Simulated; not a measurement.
# Converging the field response of a Li2Se (111) film

Aim: a convergence study of the equivalent conductor thickness of a Li2Se (111) film, with the cost of each setting.

Method: plane-wave DFT, PBE, built-in PAW, in the first sound run; inputs show where later runs differ.

This is a report of a sequence of runs, with most program output left out.

## 1. The starting structure

The cell holds 9 atoms: 6 Li and 3 Se. Cell: a = 4.243 Å, b = 4.243 Å, c = 26.660 Å, α = 90.0°, β = 90.0°, γ = 120.0°. It derives from Li2Se (antifluorite Li2Se). Vacuum lies along c.

## 2. Single point, setting first choice

The first choice: the default cutoff of 420 eV, a 6×6×1 mesh, 18 Å of vacuum, 0.1 V/Å and a tight threshold. Each later run changes one input against this one; other functionals and files bring their own cutoffs.

The input, input.yaml:

```yaml
crystal:
  lattice:
    - [4.24264069, 0.0, 0.0]
    - [-2.12132034, 3.67423461, 0.0]
    - [0.0, 0.0, 26.6602540378]
  atoms:
    - { symbol: Li, position: [0.66666667, 0.33333333, 0.3375811794] }
    - { symbol: Se, position: [0.33333333, 0.66666667, 0.3700649435] }
    - { symbol: Li, position: [0.0, 0.0, 0.4025487076] }
    - { symbol: Li, position: [0.33333333, 0.66666667, 0.4675162359] }
    - { symbol: Se, position: [0.0, 0.0, 0.5] }
    - { symbol: Li, position: [0.66666667, 0.33333333, 0.5324837641] }
    - { symbol: Li, position: [0.0, 0.0, 0.5974512924] }
    - { symbol: Se, position: [0.66666667, 0.33333333, 0.6299350565] }
    - { symbol: Li, position: [0.33333333, 0.66666667, 0.6624188206] }
kpoints:
  mp_grid: { grid: [6, 6, 1] }
hamiltonian:
  xc: pbe
scf:
  occupations: { method: fixed }
  convergence: { dr2_threshold: 1.0e-10 }
efield:
  axis: 3
  dipole_correction: true
  ramp_position: 0.97
  ramp_width: 0.06
  amplitude: 0.1
output:
  write_potential: true
  write_density: true
  volumetric_format: npy
```

The run is started by

```console
$ dft run input.yaml --threads 2 --pin off --max-ram 3072MiB --backend cpu --events-out ev --progress --plain --runs-dir out
```

Run time: 8.8 s. Hardware: 2 threads of Arm Neoverse V1, shared host; peak memory 0.56 GiB.

Numbers from this step:

```yaml
gap_on_the_k_mesh: 2.615 eV
dipole_along_the_normal: 0.07679 e·Å
equivalent_conductor_thickness_p_eps_0ae: 8.914 Å
```

Running mean over 3.464 Å of the planar mean, with the applied field; the ramp of the sawtooth is left out. Table of electron's electrostatic potential energy less the highest filled level by z:

```tsv
z (Å)	electron's electrostatic potential energy less the highest filled level (eV)
3.5	3.41
4.0	3.46
4.5	3.51
5.0	3.55
5.5	3.60
6.0	3.62
6.5	3.59
7.0	3.36
7.5	2.70
8.0	1.86
8.5	1.08
9.0	0.255
9.5	-0.173
10.0	-0.241
10.5	-0.211
11.0	-0.173
11.5	-0.146
12.0	-0.124
12.5	-0.104
13.0	-0.0889
13.5	-0.0773
14.0	-0.0690
14.5	-0.0652
15.0	-0.0651
15.5	-0.0684
16.0	-0.0823
16.5	-0.0997
17.0	-0.0639
17.5	0.242
18.0	1.01
18.5	1.87
19.0	2.73
19.5	3.57
20.0	4.01
20.5	4.17
21.0	4.25
21.5	4.31
22.0	4.36
22.5	4.42
23.0	4.47
23.5	4.52
```

The dipole corresponds to a conductor 8.914 Å thick.

## 3. Run, box 26.7 Å

Edit input.yaml of step 2 so:

```diff
@@ -28,2 +28,4 @@
   amplitude: 0.1
+basis:
+  ecutwfc: "250 eV"
 output:
```

The job ended after 4.1 s (2 threads; peak memory 0.4 GiB; 7.8 s of CPU time).

The dipole corresponds to a conductor 8.905 Å thick, -0.10 % from the first choice, at 0.46 times its CPU time.

## 4. Run, box 26.7 Å (run 2)

Edit input.yaml of step 3 so:

```diff
@@ -29,3 +29,3 @@
 basis:
-  ecutwfc: "250 eV"
+  ecutwfc: "330 eV"
 output:
```

Wall time 5.9 s (2 threads); peak memory 0.47 GiB.

The dipole corresponds to a conductor 8.913 Å thick, -0.01 % from the first choice, at 0.68 times its CPU time.

## 5. Single point, box 26.7 Å

Edit input.yaml of step 4 so:

```diff
@@ -29,3 +29,3 @@
 basis:
-  ecutwfc: "330 eV"
+  ecutwfc: "600 eV"
 output:
```

The job ended after 14 s (2 threads; peak memory 0.82 GiB; 27 s of CPU time).

The dipole corresponds to a conductor 8.914 Å thick, -0.00 % from the first choice, at 1.6 times its CPU time.

## 6. Single point, box 26.7 Å (run 2)

Edit input.yaml of step 5 so:

```diff
@@ -16,3 +16,3 @@
 kpoints:
-  mp_grid: { grid: [6, 6, 1] }
+  mp_grid: { grid: [1, 1, 1] }
 hamiltonian:
@@ -28,4 +28,2 @@
   amplitude: 0.1
-basis:
-  ecutwfc: "600 eV"
 output:
```

Wall time 1.5 s (2 threads); peak memory 0.38 GiB; 2.7 s of CPU time.

The dipole corresponds to a conductor 10.435 Å thick, +17.06 % from the first choice, at 0.16 times its CPU time.

## 7. Single point, box 26.7 Å (run 3)

Edit input.yaml of step 6 so:

```diff
@@ -16,3 +16,3 @@
 kpoints:
-  mp_grid: { grid: [1, 1, 1] }
+  mp_grid: { grid: [2, 2, 1] }
 hamiltonian:
```

The job ended after 2 s (2 threads; peak memory 0.49 GiB).

The dipole corresponds to a conductor 9.124 Å thick, +2.36 % from the first choice, at 0.22 times its CPU time.

## 8. Run, box 26.7 Å (run 3)

Edit input.yaml of step 7 so:

```diff
@@ -16,3 +16,3 @@
 kpoints:
-  mp_grid: { grid: [2, 2, 1] }
+  mp_grid: { grid: [3, 3, 1] }
 hamiltonian:
```

The job ended after 4.3 s (2 threads; peak memory 0.5 GiB; 8.3 s of CPU time).

The dipole corresponds to a conductor 8.935 Å thick, +0.23 % from the first choice, at 0.49 times its CPU time.

## 9. Single point, box 26.7 Å (run 4)

Edit input.yaml of step 8 so:

```diff
@@ -16,3 +16,3 @@
 kpoints:
-  mp_grid: { grid: [3, 3, 1] }
+  mp_grid: { grid: [12, 12, 1] }
 hamiltonian:
```

It took 25 s on 2 threads; peak memory 0.71 GiB.

The dipole corresponds to a conductor 8.915 Å thick, +0.01 % from the first choice, at 2.9 times its CPU time.

## 10. Run, box 18.7 Å

The cell differs from the one that the last finished run ended in (c 26.660 → 18.660 Å).

input.yaml, the sections that differ from step 9:

```yaml
crystal:
  lattice:
    - [4.24264069, 0.0, 0.0]
    - [-2.12132034, 3.67423461, 0.0]
    - [0.0, 0.0, 18.6602540378]
  atoms:
    - { symbol: Li, position: [0.66666667, 0.33333333, 0.2679491924] }
    - { symbol: Se, position: [0.33333333, 0.66666667, 0.3143593539] }
    - { symbol: Li, position: [0.0, 0.0, 0.3607695155] }
    - { symbol: Li, position: [0.33333333, 0.66666667, 0.4535898385] }
    - { symbol: Se, position: [0.0, 0.0, 0.5] }
    - { symbol: Li, position: [0.66666667, 0.33333333, 0.5464101615] }
    - { symbol: Li, position: [0.0, 0.0, 0.6392304845] }
    - { symbol: Se, position: [0.66666667, 0.33333333, 0.6856406461] }
    - { symbol: Li, position: [0.33333333, 0.66666667, 0.7320508076] }
kpoints:
  mp_grid: { grid: [6, 6, 1] }
# hamiltonian, scf, efield, output: as in step 9
```

Wall time 6.1 s (2 threads); peak memory 0.46 GiB; 12 s of CPU time.

The dipole corresponds to a conductor 8.900 Å thick, -0.15 % from the first choice, at 0.70 times its CPU time.

## 11. Single point, box 22.7 Å

The cell differs from the one that the last finished run ended in (c 18.660 → 22.660 Å).

input.yaml, the sections that differ from step 10:

```yaml
crystal:
  lattice:
    - [4.24264069, 0.0, 0.0]
    - [-2.12132034, 3.67423461, 0.0]
    - [0.0, 0.0, 22.6602540378]
  atoms:
    - { symbol: Li, position: [0.66666667, 0.33333333, 0.3089109234] }
    - { symbol: Se, position: [0.33333333, 0.66666667, 0.3471287387] }
    - { symbol: Li, position: [0.0, 0.0, 0.3853465541] }
    - { symbol: Li, position: [0.33333333, 0.66666667, 0.4617821847] }
    - { symbol: Se, position: [0.0, 0.0, 0.5] }
    - { symbol: Li, position: [0.66666667, 0.33333333, 0.5382178153] }
    - { symbol: Li, position: [0.0, 0.0, 0.6146534459] }
    - { symbol: Se, position: [0.66666667, 0.33333333, 0.6528712613] }
    - { symbol: Li, position: [0.33333333, 0.66666667, 0.6910890766] }
# kpoints, hamiltonian, scf, efield, output: as in step 10
```

Elapsed: 7.4 s, on 2 threads; peak memory 0.51 GiB; 14 s of CPU time.

The dipole corresponds to a conductor 8.914 Å thick, -0.00 % from the first choice, at 0.85 times its CPU time.

## 12. Run, box 34.7 Å

The cell differs from the one that the last finished run ended in (c 22.660 → 34.660 Å).

input.yaml, the sections that differ from step 11:

```yaml
crystal:
  lattice:
    - [4.24264069, 0.0, 0.0]
    - [-2.12132034, 3.67423461, 0.0]
    - [0.0, 0.0, 34.6602540378]
  atoms:
    - { symbol: Li, position: [0.66666667, 0.33333333, 0.3750693802] }
    - { symbol: Se, position: [0.33333333, 0.66666667, 0.4000555042] }
    - { symbol: Li, position: [0.0, 0.0, 0.4250416281] }
    - { symbol: Li, position: [0.33333333, 0.66666667, 0.475013876] }
    - { symbol: Se, position: [0.0, 0.0, 0.5] }
    - { symbol: Li, position: [0.66666667, 0.33333333, 0.524986124] }
    - { symbol: Li, position: [0.0, 0.0, 0.5749583719] }
    - { symbol: Se, position: [0.66666667, 0.33333333, 0.5999444958] }
    - { symbol: Li, position: [0.33333333, 0.66666667, 0.6249306198] }
# kpoints, hamiltonian, scf, efield, output: as in step 11
```

Elapsed: 11 s, on 2 threads; peak memory 0.67 GiB.

The dipole corresponds to a conductor 8.914 Å thick, +0.00 % from the first choice, at 1.3 times its CPU time.

## 13. Single point, box 26.7 Å (run 5)

input.yaml, the sections that differ from step 12:

```yaml
crystal:
  lattice:
    - [4.24264069, 0.0, 0.0]
    - [-2.12132034, 3.67423461, 0.0]
    - [0.0, 0.0, 26.6602540378]
  atoms:
    - { symbol: Li, position: [0.66666667, 0.33333333, 0.3375811794] }
    - { symbol: Se, position: [0.33333333, 0.66666667, 0.3700649435] }
    - { symbol: Li, position: [0.0, 0.0, 0.4025487076] }
    - { symbol: Li, position: [0.33333333, 0.66666667, 0.4675162359] }
    - { symbol: Se, position: [0.0, 0.0, 0.5] }
    - { symbol: Li, position: [0.66666667, 0.33333333, 0.5324837641] }
    - { symbol: Li, position: [0.0, 0.0, 0.5974512924] }
    - { symbol: Se, position: [0.66666667, 0.33333333, 0.6299350565] }
    - { symbol: Li, position: [0.33333333, 0.66666667, 0.6624188206] }
efield:
  axis: 3
  dipole_correction: true
  ramp_position: 0.97
  ramp_width: 0.06
  amplitude: 0.005
# kpoints, hamiltonian, scf, output: as in step 12
```

Wall time 8.4 s (2 threads); peak memory 0.56 GiB; 16 s of CPU time.

The dipole corresponds to a conductor 8.912 Å thick, -0.02 % from the first choice, at 0.97 times its CPU time.

## 14. Single point, box 26.7 Å (run 6)

Edit input.yaml of step 13 so:

```diff
@@ -27,3 +27,3 @@
   ramp_width: 0.06
-  amplitude: 0.005
+  amplitude: 0.03
 output:
```

Wall time 8.4 s (2 threads); peak memory 0.56 GiB.

The dipole corresponds to a conductor 8.912 Å thick, -0.02 % from the first choice, at 0.96 times its CPU time.

## 15. Single point, box 26.7 Å (run 7)

Edit input.yaml of step 14 so:

```diff
@@ -27,3 +27,3 @@
   ramp_width: 0.06
-  amplitude: 0.03
+  amplitude: 0.3
 output:
```

It took 8.9 s on 2 threads; peak memory 0.56 GiB.

The dipole corresponds to a conductor 8.931 Å thick, +0.19 % from the first choice, at 1.0 times its CPU time.

## 16. Run, box 26.7 Å (run 4)

Edit input.yaml of step 15 so:

```diff
@@ -21,3 +21,3 @@
   occupations: { method: fixed }
-  convergence: { dr2_threshold: 1.0e-10 }
+  convergence: { dr2_threshold: 0.0001 }
 efield:
@@ -27,3 +27,3 @@
   ramp_width: 0.06
-  amplitude: 0.3
+  amplitude: 0.1
 output:
```

The job ended after 8.3 s (2 threads; peak memory 0.56 GiB; 16 s of CPU time).

The dipole corresponds to a conductor 8.921 Å thick, +0.08 % from the first choice, at 0.96 times its CPU time.

## 17. Run, box 26.7 Å (run 5)

Edit input.yaml of step 16 so:

```diff
@@ -21,3 +21,3 @@
   occupations: { method: fixed }
-  convergence: { dr2_threshold: 0.0001 }
+  convergence: { dr2_threshold: 1.0e-06 }
 efield:
```

Elapsed: 7.9 s, on 2 threads; peak memory 0.56 GiB; 15 s of CPU time.

The dipole corresponds to a conductor 8.913 Å thick, -0.01 % from the first choice, at 0.91 times its CPU time.

## 18. Run, box 26.7 Å (run 6)

Edit input.yaml of step 17 so:

```diff
@@ -21,3 +21,3 @@
   occupations: { method: fixed }
-  convergence: { dr2_threshold: 1.0e-06 }
+  convergence: { dr2_threshold: 1.0e-08 }
 efield:
```

Wall time 8.2 s (2 threads); peak memory 0.57 GiB; 16 s of CPU time.

The dipole corresponds to a conductor 8.914 Å thick, -0.00 % from the first choice, at 0.94 times its CPU time.

## 19. Run, box 26.7 Å (run 7)

This step: plane-wave DFT, LDA, built-in PAW.

Edit input.yaml of step 18 so:

```diff
@@ -18,6 +18,6 @@
 hamiltonian:
-  xc: pbe
+  xc: lda
 scf:
   occupations: { method: fixed }
-  convergence: { dr2_threshold: 1.0e-08 }
+  convergence: { dr2_threshold: 1.0e-10 }
 efield:
```

Wall time 8.2 s (2 threads); peak memory 0.55 GiB; 16 s of CPU time.

The dipole corresponds to a conductor 8.942 Å thick, +0.31 % from the first choice, at 0.95 times its CPU time.

## 20. Single point, box 26.7 Å (run 8)

This step: plane-wave DFT, r2SCAN, built-in PAW.

Edit input.yaml of step 19 so:

```diff
@@ -18,3 +18,3 @@
 hamiltonian:
-  xc: lda
+  xc: r2scan
 scf:
```

It took 22 s on 2 threads; peak memory 1.2 GiB; 42 s of CPU time.

The dipole corresponds to a conductor 8.691 Å thick, -2.50 % from the first choice, at 2.5 times its CPU time.

## 21. Single point, box 26.7 Å (run 9)

This step: plane-wave DFT, PBE, norm-conserving.

Edit input.yaml of step 20 so:

```diff
@@ -18,3 +18,4 @@
 hamiltonian:
-  xc: r2scan
+  xc: pbe
+  pseudopotentials: { kind: nc }
 scf:
```

Run time: 36 s. Hardware: 2 threads; peak memory 1.5 GiB.

The dipole corresponds to a conductor 8.908 Å thick, -0.07 % from the first choice, at 4.2 times its CPU time.

## 22. Run, box 26.7 Å (run 8)

This step: plane-wave DFT, PBE, JTH PAW.

Edit input.yaml of step 21 so:

```diff
@@ -19,3 +19,3 @@
   xc: pbe
-  pseudopotentials: { kind: nc }
+  pseudopotentials: { kind: paw, source: jth }
 scf:
```

Run time: 30 s. Hardware: 2 threads; peak memory 1.8 GiB; 59 s of CPU time.

The dipole corresponds to a conductor 8.922 Å thick, +0.09 % from the first choice, at 3.5 times its CPU time.

## 23. Comparing the runs

Times are for 2 threads of Arm Neoverse V1, shared host. The series side by side:

```tsv
no.	setting	equivalent conductor thickness p/(ε₀AE) (Å)	time	memory (GiB)
1	first choice	8.914	8.8 s	0.56
2	cutoff 250 eV	8.905	4.1 s	0.40
3	cutoff 330 eV	8.913	5.9 s	0.47
4	cutoff 600 eV	8.914	14 s	0.82
5	mesh 1x1	10.43	1.5 s	0.38
6	mesh 2x2	9.124	2 s	0.49
7	mesh 3x3	8.935	4.3 s	0.50
8	mesh 12x12	8.915	25 s	0.71
9	vacuum 10 Å	8.900	6.1 s	0.46
10	vacuum 14 Å	8.914	7.4 s	0.51
11	vacuum 26 Å	8.914	11 s	0.67
12	field 0.005 V/Å	8.912	8.4 s	0.56
13	field 0.03 V/Å	8.912	8.4 s	0.56
14	field 0.3 V/Å	8.931	8.9 s	0.56
15	SCF threshold 1e-04 eV	8.921	8.3 s	0.56
16	SCF threshold 1e-06 eV	8.913	7.9 s	0.56
17	SCF threshold 1e-08 eV	8.914	8.2 s	0.57
18	LDA, built-in PAW (420 eV)	8.942	8.2 s	0.55
19	r2SCAN, built-in PAW (500 eV)	8.691	22 s	1.2
20	PBE, norm-conserving (1170 eV)	8.908	36 s	1.5
21	PBE, JTH PAW (1170 eV)	8.922	30 s	1.8
```

## 24. Outcome

- equivalent conductor thickness, first choice: 8.914 Å
- equivalent conductor thickness, cutoff 600 eV: 8.914 Å
- equivalent conductor thickness, mesh 1x1: 10.43 Å
- equivalent conductor thickness, mesh 2x2: 9.124 Å
- equivalent conductor thickness, vacuum 26 Å: 8.914 Å
- equivalent conductor thickness, LDA, built-in PAW (420 eV): 8.942 Å
- equivalent conductor thickness, r2SCAN, built-in PAW (500 eV): 8.691 Å

What this shows: The first choice gives 8.91 Å. Numerical settings off by more than 1 % against it: mesh 1x1 (+17.1 %) and mesh 2x2 (+2.4 %). The cheapest single change that stays within 0.5 % is cutoff 250 eV, at 46 % of the CPU time. Functionals and files move it by +0.3 % (LDA, built-in PAW (420 eV)), -2.5 % (r2SCAN, built-in PAW (500 eV)), -0.1 % (PBE, norm-conserving (1170 eV)) and +0.1 % (PBE, JTH PAW (1170 eV)). The film is symmetric and its atoms are held, so the dipole is the electronic response to the field alone. Times of a few seconds on a shared host rank the settings only roughly. In 2 runs of the series (cutoff 250 eV and vacuum 10 Å) the program warns that electrons reach the sawtooth's ramp, which makes dipole and work function less sure.

[Logs are printed without paths, hosts, clocks, repeated set-up lines and the standing remarks that a program may print on its own settings, such as how far it seeks lower states.]

[Hosts, paths, dates, database ids (printed as entryN), source tags and the programs' standing remarks are cut or masked in the printed files.]

[Maps of the electrostatic potential energy from the program leave out the sawtooth potential of an applied field or a dipole correction, so their vacuum need not be flat; planar profiles and work functions include it.]
